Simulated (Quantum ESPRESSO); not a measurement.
# Energy and gap at +3 % biaxial strain: 1T-PdTe2, 1 layer

Method. Quantum ESPRESSO 7.5 driven by ASE, PBE, GBRV ultrasoft, ESM (bc1); atomic heights clamped; cell area 14.071 Å² at zero strain.

```tsv
strain (%)	energy (meV a cell)	gap on the mesh (eV)
−3	127.56	0.102
−1.5	37.65	0.217
0	0.00	0.318
+1.5	8.21	0.362
```

**Question.** What are energy and gap at +3 %, and how stiff is the sheet?

By hand: About zero, E'' = (37.65 + 8.21 − 2 × 0.00)/1.5² = 20.38 meV per %² and E' = (8.21 − 37.65)/3 = −9.81 meV per %. With E = A K ε², where K = (C11 + C22)/2 + C12 (C11 + C12 for a hexagonal sheet), K = 20.38 × 10/(2 × 14.071) × 16.02 = 116 N/m. The parabola gives E(+3 %) = 0.00 + 3 × (−9.81) + 4.5 × 20.38 = 62.3 meV. Continuing the last slope, the gap is 2 × 0.362 − 0.318 = 0.406 eV.

What the calculation gave: E = 56.3 meV and the gap 0.390 eV. The parabola misses by +6.0 meV, too high, since bonds soften under tension. The gap's line misses by +0.016 eV.

**Limits.** Clamped heights stiffen sheets with several planes. Semilocal gap, no spin-orbit coupling.

Measured cost: 2.8 min on 4 MPI ranks of Arm Neoverse V2, shared host (Quantum ESPRESSO, whole script of 5 runs, PBE, Te2Pd, k-mesh 12×12×1, cutoff 40 Ry).

[Logs are printed without paths, hosts, clocks, repeated set-up lines and the standing remarks that a program may print on its own settings, such as how far it seeks lower states.]
